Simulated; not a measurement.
# 1T-BiSI bilayer, like faces together: gap against applied field, fitted and tested on a withheld row

System: 1T-BiSI bilayer, like faces together, 2 I, 2 Bi and 2 S in the cell. Cell as run: a = 4.081, b = 4.081, c = 27.412 Å, angles 90.0, 90.0, 120.0°, 6 atoms. From the study “1T-BiSI bilayer (like faces together) in a perpendicular field”.

Method: plane-wave DFT, PBEsol-D3(BJ), built-in PAW; response to a field along the normal, atoms held. The program's warnings: xc potential rough in thin density. Semilocal functionals give gaps that are too small, and excitons are not included. The field series itself is without spin-orbit coupling.

The smaller of the gaps on the path and on the k-mesh, counted as 0 under 0.03 eV.

The table, with one value held back:

```
applied field (V/Å)  gap (eV)
              -0.25    1.2787
              -0.03    1.2626
                  0    1.2568
               0.03    1.2502
               0.15         ?
               0.25    1.1866
```

Fit the rows given and predict the gap at applied field = 0.15 V/Å.

**Law.** A field shifts band edges to first order where they sit on different layers and to second order through mixing, so the gap is fitted as a parabola in the field. In symbols, E_g = c0 + c1 F + c2 F², with gap in eV.

**Fit.** Least squares on 5 rows gives c0 = 1.25677, c1 = -0.184519 and c2 = -0.385844.

```
applied field (V/Å)  computed      fit  computed − fit
              -0.25    1.2787  1.27878        -0.00008
              -0.03    1.2626  1.26196         0.00064
                  0    1.2568  1.25677         0.00003
               0.03    1.2502  1.25089        -0.00069
               0.25    1.1866  1.18653         0.00008
```

The linear term is -0.185 eV per V/Å and the quadratic one -0.386 eV per (V/Å)².

**Prediction.** At applied field = 0.15 V/Å the law predicts 1.22041 eV. The computed value is 1.2182 eV, 0.00221 below the prediction (0.2 % of it). The row lies between fitted rows, so this is an interpolation. The miss is 5.2 times the rms residual of the fit, 0.00042.

So the prediction fails: the law follows the fitted rows but not this one.

Wall times in the study that this comes from, which may hold more runs than are used here (PBEsol-D3(BJ), BiSI, 6 atoms, k-mesh 12×12×1, cutoff 420 eV), all on 4 threads of Intel Xeon 6975P-C (Granite Rapids), shared host:

| run | runs | wall time |
| --- | --- | --- |
| SCF, bands and DOS | 2 | 17 s each |
| SCF and bands | 4 | 9.9 to 11 s each |

[Logs are printed without paths, hosts, clocks, repeated set-up lines and the standing remarks that a program may print on its own settings, such as how far it seeks lower states.]

[Hosts, paths, dates, database ids (printed as entryN), source tags and the programs' standing remarks are cut or masked in the printed files.]

[Maps of the electrostatic potential energy from the program leave out the sawtooth potential of an applied field or a dipole correction, so their vacuum need not be flat; planar profiles and work functions include it.]
